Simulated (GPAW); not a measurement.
**Work function of 1T-PtTe2 monolayer at several levels**

Wanted: work functions and dipole of 1T-PtTe2 monolayer, with the cost of each level. Where a layer proves gapped, the work function hangs on where the smearing puts the Fermi level, and the band edges take its place.

Method: GPAW, PAW setups; layer in a repeated cell with vacuum, relaxation of atoms and in-plane cell, in the first sound run; inputs show where later runs differ, in GPAW 26.7.0.

This is a report of a sequence of runs, with most program output left out.

**1. Set-up**

The cell holds 3 atoms: 2 Te and 1 Pt. Cell: a = 4.020 Å, b = 4.020 Å, c = 18.448 Å, α = 90.0°, β = 90.0°, γ = 120.0°. Vacuum lies along c.

**2. Relaxation**

The atoms are relaxed first, since the surface dipole, and with it the work function, follows the positions of the outer layers.

run.py reads:

```python
import json
import numpy as np
from ase import Atoms
from ase.filters import FrechetCellFilter
from ase.optimize import BFGS
from gpaw import GPAW, PW

slab = Atoms(
    ['Te', 'Pt', 'Te'],
    positions=[
        [2.01000, 1.16047, 8.00000],
        [0.00000, 0.00000, 9.22416],
        [-0.00000, 2.32095, 10.44833]],
    cell=[[4.02, 0.0, 0.0], [-2.01, 3.48142, 0.0], [0.0, 0.0, 18.4483]],
    pbc=[True, True, True])

slab.calc = GPAW(mode=PW(600), xc='PBE', kpts={'size': (9, 9, 1), 'gamma': True},
                 occupations={'name': 'fermi-dirac', 'width': 0.05}, nbands='160%',
                 convergence={'density': 1e-05}, maxiter=200,
                 symmetry={'tolerance': 1e-3}, txt='slab.txt')
result = {}
# The in-plane cell is free; stress needs a cell that repeats along all three vectors
path = []
opt = BFGS(FrechetCellFilter(slab, mask=[1, 1, 0, 0, 0, 1]), maxstep=0.2)
opt.attach(lambda: path.append((slab.get_potential_energy(), slab.positions.tolist(), slab.get_forces().tolist())))
result['relaxed'] = bool(opt.run(fmax=0.02, steps=45))
result['path'] = path
result['cell'] = slab.cell.tolist()
print('in-plane lattice', slab.cell.cellpar().round(4)[[0, 1, 5]])
energy = slab.get_potential_energy()
fermi = slab.calc.get_fermi_level()
v = slab.calc.get_electrostatic_potential().mean((0, 1)) - fermi
n = slab.calc.get_pseudo_density().mean((0, 1))
L = slab.cell[2, 2]
z = np.arange(len(v)) * L / len(v)
low, high = slab.positions[:, 2].min(), slab.positions[:, 2].max()
below, above = np.interp([low - 5.8, high + 5.8], z, v)
slopes = [np.interp(x, z, np.gradient(v, z)) for x in (low - 5.8, high + 5.8)]
eps = np.array([[slab.calc.get_eigenvalues(k, s) for k in range(len(slab.calc.get_ibz_k_points()))]
                for s in range(slab.calc.get_number_of_spins())]) - fermi
top, bottom = eps[eps < 0].max(), eps[eps > 0].min()
dipole = slab.get_dipole_moment()[2]
print(f'energy {energy:.4f} eV, Fermi level {fermi:.4f} eV, dipole {dipole:.5f} e A')
print(f'potential 5.8 A off the faces, from the Fermi level: lower {below:.4f} eV, upper {above:.4f} eV')
print(f'slope of the potential there: lower {slopes[0]:.5f}, upper {slopes[1]:.5f} eV/A')
print(f'nearest levels on the mesh: {top:.4f} and {bottom:.4f} eV')
print('magnetic moment', round(slab.get_magnetic_moment(), 3))
result.update(energy=energy, fermi=fermi, dipole=dipole, below=below, above=above, slopes=slopes, edges=[top, bottom],
              z=z.tolist(), v=v.tolist(), n=n.tolist(), positions=slab.positions.tolist(),
              forces=slab.get_forces(apply_constraint=False).tolist(), moments=slab.get_magnetic_moments().tolist())
json.dump(result, open('result.json', 'w'))
```

Launch:

```bash
$ OMP_NUM_THREADS=1 OPENBLAS_NUM_THREADS=1 python run.py
```

Wall time 6.2 min (1 thread of Arm Neoverse V2, shared host); peak memory 0.38 GiB.

Numbers from this step:

```
dipole along the normal                    : -1.85e-4 e·Å
levels nearest the Fermi level on the mesh : -0.3348, 0.3947 eV from the Fermi level
```

Table of electrostatic potential energy of an electron (without an applied field's), less the Fermi level, planar mean by z:

z (Å), electrostatic potential energy of an electron (without an applied field's), less the Fermi level, planar mean (eV) and a bar from the least value:
```
      0.0        4.4 ##############################
      0.5        4.4 ##############################
      1.0        4.4 ##############################
      1.5        4.4 ##############################
      2.0        4.4 ##############################
      2.5        4.4 ##############################
      3.0        4.4 ##############################
      3.5        4.4 ##############################
      4.0        4.4 ##############################
      4.5        4.4 ##############################
      5.0        4.4 ##############################
      5.5        4.3 ##############################
      6.0        4.1 #############################
      6.5        3.1 ############################
      7.0       -0.5 ######################
      7.5      -10.6 #######
      8.0      -14.9 #
      8.5       -7.7 ############
      9.0      -11.4 ######
      9.5      -10.8 #######
     10.0       -8.0 ###########
     10.5      -15.4 
     11.0       -9.3 #########
     11.5        0.1 #######################
     12.0        3.3 ############################
     12.5        4.1 ##############################
     13.0        4.4 ##############################
     13.5        4.4 ##############################
     14.0        4.4 ##############################
     14.5        4.4 ##############################
     15.0        4.4 ##############################
     15.5        4.4 ##############################
     16.0        4.4 ##############################
     16.5        4.4 ##############################
     17.0        4.4 ##############################
     17.5        4.4 ##############################
     18.0        4.4 ##############################
```

The pseudo valence density, planar mean oscillates, so the rows of the table below give means over windows of 1 Å about each position, cut where the curve ends. Its maxima inside the range that stand out by 2 % of the span (Å: e/Å³): 7.4: 0.233, 9.3: 1.20, 11.1: 0.233. Its minima: 7.7: 0.112, 10.7: 0.112.

The pseudo valence density, planar mean by z; means over each step:

```tsv
z (Å)	pseudo valence density, planar mean (e/Å³)
4	9.9e-5
5	0.00131
6	0.0186
7	0.155
8	0.239
9	0.894
10	0.458
11	0.177
12	0.0591
13	0.00429
14	3.1e-4
15	2.4e-5
```

The relaxation lowered the energy of the cell by 0.299 eV (energies extrapolated to zero smearing; the optimiser's log prints free energies). The largest force left on a free atom is 0.0070 eV/Å.

**3. The slab's potential**

The work function is the vacuum plateau of the electrostatic potential less the Fermi level; a dipole layer lets the two faces have plateaus of their own.

This step: GPAW, PAW setups; slab in vacuum (GPAW 26.7.0).

The cell differs from the one that the last finished run ended in (c 18.448 → 18.778 Å).

run.py: that of step 2 with these lines changed.

```diff
@@ -3,4 +3,2 @@
 from ase import Atoms
-from ase.filters import FrechetCellFilter
-from ase.optimize import BFGS
 from gpaw import GPAW, PW
@@ -10,21 +8,14 @@
     positions=[
-        [2.01000, 1.16047, 8.00000],
-        [0.00000, 0.00000, 9.22416],
-        [-0.00000, 2.32095, 10.44833]],
-    cell=[[4.02, 0.0, 0.0], [-2.01, 3.48142, 0.0], [0.0, 0.0, 18.4483]],
-    pbc=[True, True, True])
+        [2.00688, 1.15867, 8.00000],
+        [-0.00000, -0.00000, 9.38908],
+        [0.00000, 2.31734, 10.77817]],
+    cell=[[4.01375, 0.0, 0.0], [-2.00688, 3.47601, 0.0], [0.0, 0.0, 18.7782]],
+    pbc=[True, True, False])
 
-slab.calc = GPAW(mode=PW(600), xc='PBE', kpts={'size': (9, 9, 1), 'gamma': True},
+slab.calc = GPAW(mode=PW(400), xc='PBE', kpts={'size': (9, 9, 1), 'gamma': True},
                  occupations={'name': 'fermi-dirac', 'width': 0.05}, nbands='160%',
                  convergence={'density': 1e-05}, maxiter=200,
+                 poissonsolver={'dipolelayer': 'xy'},
                  symmetry={'tolerance': 1e-3}, txt='slab.txt')
 result = {}
-# The in-plane cell is free; stress needs a cell that repeats along all three vectors
-path = []
-opt = BFGS(FrechetCellFilter(slab, mask=[1, 1, 0, 0, 0, 1]), maxstep=0.2)
-opt.attach(lambda: path.append((slab.get_potential_energy(), slab.positions.tolist(), slab.get_forces().tolist())))
-result['relaxed'] = bool(opt.run(fmax=0.02, steps=45))
-result['path'] = path
-result['cell'] = slab.cell.tolist()
-print('in-plane lattice', slab.cell.cellpar().round(4)[[0, 1, 5]])
 energy = slab.get_potential_energy()
```

It took 25 s on 1 thread; peak memory 0.21 GiB.

Numbers from this step:

```
dipole along the normal                    : -9.46e-4 e·Å
levels nearest the Fermi level on the mesh : -0.3347, 0.3947 eV from the Fermi level
upper work function                        : 4.439 eV
lower work function                        : 4.434 eV
upper ionisation energy                    : 4.773 eV
```

Electrostatic potential energy of an electron (without an applied field's), less the Fermi level, planar mean against z:

```tsv
z (Å)	electrostatic potential energy of an electron (without an applied field's), less the Fermi level, planar mean (eV)
0	4.44
1	4.43
2	4.43
3	4.43
4	4.43
5	4.42
6	4.20
7	1.18
8	-15.8
9	-9.39
10	-7.60
11	-13.2
12	2.63
13	4.31
14	4.43
15	4.44
16	4.44
17	4.44
18	4.44
```

Pseudo valence density, planar mean against z:

```tsv
z (Å)	pseudo valence density, planar mean (e/Å³)
0.00	0
0.63	0
1.25	0
1.88	0
2.50	0
3.13	5.6e-6
3.76	2.6e-5
4.38	1.3e-4
5.22	0.00109
5.84	0.00578
6.47	0.0312
7.09	0.143
7.72	0.182
8.35	0.303
8.97	0.695
9.60	1.04
10.22	0.407
10.85	0.106
11.48	0.205
12.10	0.0537
12.73	0.0102
13.35	0.00189
14.19	2.2e-4
14.81	4.4e-5
15.44	9.0e-6
16.07	2.3e-6
16.69	0
17.32	0
17.94	0
18.57	0
```

The layer is gapped, so the Fermi level lies somewhere inside the gap, set by smearing and numerics, and these work functions are no property of the material; the band edges below the vacuum level are. The potential is flat to 3.0e-5 eV/Å where it is read, so the vacuum is wide enough.

**4. Self-consistent run: xc = "revPBE"**

The same geometry under revPBE, to see how far the functional moves the levels against the vacuum.

run.py: that of step 3 with these lines changed.

```diff
@@ -14,3 +14,3 @@
 
-slab.calc = GPAW(mode=PW(400), xc='PBE', kpts={'size': (9, 9, 1), 'gamma': True},
+slab.calc = GPAW(mode=PW(400), xc='revPBE', kpts={'size': (9, 9, 1), 'gamma': True},
                  occupations={'name': 'fermi-dirac', 'width': 0.05}, nbands='160%',
```

It took 25 s on 1 thread; peak memory 0.21 GiB.

This step gave:

- dipole along the normal: -9.44e-4 e·Å
- levels nearest the Fermi level on the mesh: -0.3486, 0.4095 eV from the Fermi level
- upper work function: 4.330 eV
- lower work function: 4.325 eV
- upper ionisation energy: 4.679 eV

The electrostatic potential energy of an electron (without an applied field's), less the Fermi level, planar mean by z:

```tsv
z (Å)	electrostatic potential energy of an electron (without an applied field's), less the Fermi level, planar mean (eV)
0.0	4.33
0.5	4.33
1.0	4.33
1.5	4.33
2.0	4.33
2.5	4.33
3.0	4.33
3.5	4.32
4.0	4.32
4.5	4.32
5.0	4.31
5.5	4.26
6.0	4.10
6.5	3.47
7.0	1.09
7.5	-6.68
8.0	-15.9
8.5	-9.33
9.0	-9.46
9.5	-12.5
10.0	-7.67
10.5	-13.1
11.0	-13.2
11.5	-2.27
12.0	2.54
12.5	3.86
13.0	4.20
13.5	4.29
14.0	4.32
14.5	4.33
15.0	4.33
15.5	4.33
16.0	4.33
16.5	4.33
17.0	4.33
17.5	4.33
18.0	4.33
18.5	4.33
```

The pseudo valence density, planar mean oscillates, so the rows of the table below give means over windows of 1 Å about each position, cut where the curve ends. Its maxima inside the range that stand out by 2 % of the span (Å: e/Å³): 7.5: 0.235, 9.4: 1.24, 11.3: 0.235. Its minima: 7.9: 0.106, 10.8: 0.106.

Table of pseudo valence density, planar mean by z; means over each step:

```tsv
z (Å)	pseudo valence density, planar mean (e/Å³)
4	6.8e-5
5	8.6e-4
6	0.0123
7	0.127
8	0.206
9	0.784
10	0.601
11	0.184
12	0.0850
13	0.00667
14	4.8e-4
15	3.9e-5
```

Force by atom:

```tsv
atom	x (eV/Å)	y (eV/Å)	z (eV/Å)	size
Te1	0.000	0.000	-0.144	0.144
Pt2	0.000	0.000	0.000	0.000
Te3	0.000	0.000	0.144	0.144
```

The highest filled level lies 0.349 eV under the Fermi level, so the ionisation energy from the upper face is 4.330 + 0.349 = 4.679 eV, against 4.773 eV in the base run.

**5. OptPBE vdW: xc = "optPBE-vdW"**

The same geometry under optPBE-vdW, to see how far the functional moves the levels against the vacuum (the van der Waals functionals take revPBE setups).

run.py: that of step 4 with these lines changed.

```diff
@@ -14,3 +14,3 @@
 
-slab.calc = GPAW(mode=PW(400), xc='revPBE', kpts={'size': (9, 9, 1), 'gamma': True},
+slab.calc = GPAW(mode=PW(400), xc='optPBE-vdW', kpts={'size': (9, 9, 1), 'gamma': True},
                  occupations={'name': 'fermi-dirac', 'width': 0.05}, nbands='160%',
```

Elapsed: 35 s, on 1 thread; peak memory 0.39 GiB.

This step gave:

```yaml
dipole_along_the_normal: -9.43e-4 e·Å
levels_nearest_the_fermi_level_on_the_mesh: -0.3166, 0.3728 eV from the Fermi level
upper_work_function: 4.679 eV
lower_work_function: 4.674 eV
upper_ionisation_energy: 4.996 eV
```

The electrostatic potential energy of an electron (without an applied field's), less the Fermi level, planar mean by z:

```tsv
z (Å)	electrostatic potential energy of an electron (without an applied field's), less the Fermi level, planar mean (eV)
0	4.68
1	4.67
2	4.67
3	4.67
4	4.67
5	4.65
6	4.40
7	1.29
8	-15.8
9	-9.38
10	-7.60
11	-13.1
12	2.76
13	4.52
14	4.67
15	4.68
16	4.68
17	4.68
18	4.68
```

The highest filled level lies 0.317 eV under the Fermi level, so the ionisation energy from the upper face is 4.679 + 0.317 = 4.996 eV, against 4.773 eV in the base run.

**6. Self-consistent run: xc = "LDA"**

The same geometry under LDA, to see how far the functional moves the levels against the vacuum.

run.py: that of step 5 with these lines changed.

```diff
@@ -14,3 +14,3 @@
 
-slab.calc = GPAW(mode=PW(400), xc='optPBE-vdW', kpts={'size': (9, 9, 1), 'gamma': True},
+slab.calc = GPAW(mode=PW(400), xc='LDA', kpts={'size': (9, 9, 1), 'gamma': True},
                  occupations={'name': 'fermi-dirac', 'width': 0.05}, nbands='160%',
```

Wall time 22 s (1 thread); peak memory 0.2 GiB.

This step gave:

```
dipole along the normal                    : -9.57e-4 e·Å
levels nearest the Fermi level on the mesh : -0.3150, 0.3706 eV from the Fermi level
upper work function                        : 4.711 eV
lower work function                        : 4.705 eV
upper ionisation energy                    : 5.026 eV
```

The highest filled level lies 0.315 eV under the Fermi level, so the ionisation energy from the upper face is 4.711 + 0.315 = 5.026 eV, against 4.773 eV in the base run.

**7. Self-consistent run: xc = "vdW-DF2"**

The same geometry under vdW-DF2, to see how far the functional moves the levels against the vacuum (the van der Waals functionals take revPBE setups).

run.py: that of step 6 with these lines changed.

```diff
@@ -14,3 +14,3 @@
 
-slab.calc = GPAW(mode=PW(400), xc='LDA', kpts={'size': (9, 9, 1), 'gamma': True},
+slab.calc = GPAW(mode=PW(400), xc='vdW-DF2', kpts={'size': (9, 9, 1), 'gamma': True},
                  occupations={'name': 'fermi-dirac', 'width': 0.05}, nbands='160%',
```

Run time: 34 s. Hardware: 1 thread; peak memory 0.39 GiB.

Numbers from this step:

```
dipole along the normal                    : -9.43e-4 e·Å
levels nearest the Fermi level on the mesh : -0.3062, 0.3596 eV from the Fermi level
upper work function                        : 4.838 eV
lower work function                        : 4.833 eV
upper ionisation energy                    : 5.145 eV
```

Electrostatic potential energy of an electron (without an applied field's), less the Fermi level, planar mean against z:

```tsv
z (Å)	electrostatic potential energy of an electron (without an applied field's), less the Fermi level, planar mean (eV)
0	4.84
1	4.83
2	4.83
3	4.83
4	4.83
5	4.81
6	4.54
7	1.32
8	-15.9
9	-9.64
10	-7.82
11	-13.2
12	2.83
13	4.67
14	4.82
15	4.84
16	4.84
17	4.84
18	4.84
```

The highest filled level lies 0.306 eV under the Fermi level, so the ionisation energy from the upper face is 4.838 + 0.306 = 5.145 eV, against 4.773 eV in the base run.

**8. Self-consistent run: xc = "RPBE"**

The same geometry under RPBE, to see how far the functional moves the levels against the vacuum.

run.py: that of step 7 with these lines changed.

```diff
@@ -14,3 +14,3 @@
 
-slab.calc = GPAW(mode=PW(400), xc='vdW-DF2', kpts={'size': (9, 9, 1), 'gamma': True},
+slab.calc = GPAW(mode=PW(400), xc='RPBE', kpts={'size': (9, 9, 1), 'gamma': True},
                  occupations={'name': 'fermi-dirac', 'width': 0.05}, nbands='160%',
```

Elapsed: 27 s, on 1 thread; peak memory 0.21 GiB.

This step gave:

* levels nearest the Fermi level on the mesh: -0.3499, 0.4099 eV from the Fermi level
* upper work function: 4.332 eV
* lower work function: 4.327 eV
* upper ionisation energy: 4.681 eV

The highest filled level lies 0.350 eV under the Fermi level, so the ionisation energy from the upper face is 4.332 + 0.350 = 4.681 eV, against 4.773 eV in the base run.

[end of part 1 of 2]

[Logs are printed without paths, hosts, clocks, repeated set-up lines and the standing remarks that a program may print on its own settings, such as how far it seeks lower states.]

[Hosts, paths, dates, database ids (printed as entryN), source tags and the programs' standing remarks are cut or masked in the printed files.]
